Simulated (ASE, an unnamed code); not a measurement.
# Settings and their price: graphene/h-BP/graphene sandwich (62 atoms)

The cell holds 62 atoms: 48 C, 7 B and 7 P. Its edges and angles: a = 8.507 Å, b = 8.507 Å, c = 20.910 Å, α = 90.0°, β = 90.0°, γ = 120.0°. It derives from C and BP. 12 cells of graphene (a = 2.46 Å, strained -0.17 %) and 7 cells of h-BP (a = 3.21 Å, +0.17 %) on one hexagonal cell, twist 10.89 deg; facing planes 3.49, 3.42 Å apart; 14 Å of vacuum; displaced by a Gaussian of 0.01 Å. Regions: layer 1, 24 atoms (24 C); layer 2, 14 atoms (7 B and 7 P); layer 3, 24 atoms (24 C). Vacuum lies along c.

Geometry: as built.

Reference run: Kohn-Sham DFT, PBE+D4, PAW (set soft_2), plane waves (unnamed code), cutoff 420 eV, k-mesh 2×2×1, fermi-dirac smearing of 0.05 eV.

```
r.m.s. force component : 0.476 eV/Å
SCF cycles             : 11
time                   : 4.6 min on 4 threads of Arm Neoverse V2, shared host
```

In doubt: the hybrid run may have settled on a false gap or state (in some of the runs), so the values of those runs are not to be relied on; a hybrid run on one k-point (in some of the runs), which bears on gaps, levels and energies.

Q: Estimate how much each variant changes the results, and its time and memory.
- k-mesh 3×3×1
- functional PBE0+D4 (Γ alone)
- Γ point alone
- own harder PAW set (820 eV)
- cutoff 200 eV
- cutoff 350 eV

Differences are against the plane-wave reference (Kohn-Sham DFT, PBE+D4, PAW (set soft_2), plane waves), whose r.m.s. force component is 0.476 eV/Å. Energies are set beside the reference only for runs with its functional, potentials and electron count. Times are for 4 threads of Arm Neoverse V2, shared host. The reference's time includes Bader charges and grids, which some other runs skip.

```tsv
run	Δ force, r.m.s. (meV/Å)	share of r.m.s. force (%)	Δ energy (meV/atom)	cycles	time	host memory (GiB)
reference	-	-	-	11	4.6 min	4.8
k-mesh 3×3×1	55.9	11.7	-14.2	9	1.7 min	4.6
functional PBE0+D4 (Γ alone)	1012	213	-	63	15 min	3.4
Γ point alone	277	58.1	117	18	15 s	1.2
own harder PAW set (820 eV)	0.335	0.0704	-	15	2.4 min	5.9
cutoff 200 eV	88.4	18.6	1501	12	19 s	1.8
cutoff 350 eV	4.94	1.04	22.4	11	40 s	3.7
```

The change to own harder PAW set (820 eV) moves the forces by 0.34 meV/Å r.m.s. (0.070 %). Left aside, for changing more than the model or being in doubt: functional PBE0+D4 (Γ alone) (1012 meV/Å). Among numerical settings the force difference runs from 4.9 meV/Å (cutoff 350 eV) to 277 meV/Å (Γ point alone). The tighter setting k-mesh 3×3×1 moves forces by 12 %, so the reference isn't converged in that respect. 

[Logs are printed without paths, hosts, clocks, repeated set-up lines and the standing remarks that a program may print on its own settings, such as how far it seeks lower states.]

[Hosts, paths, dates, database ids (printed as entryN), source tags and the programs' standing remarks are cut or masked in the printed files.]
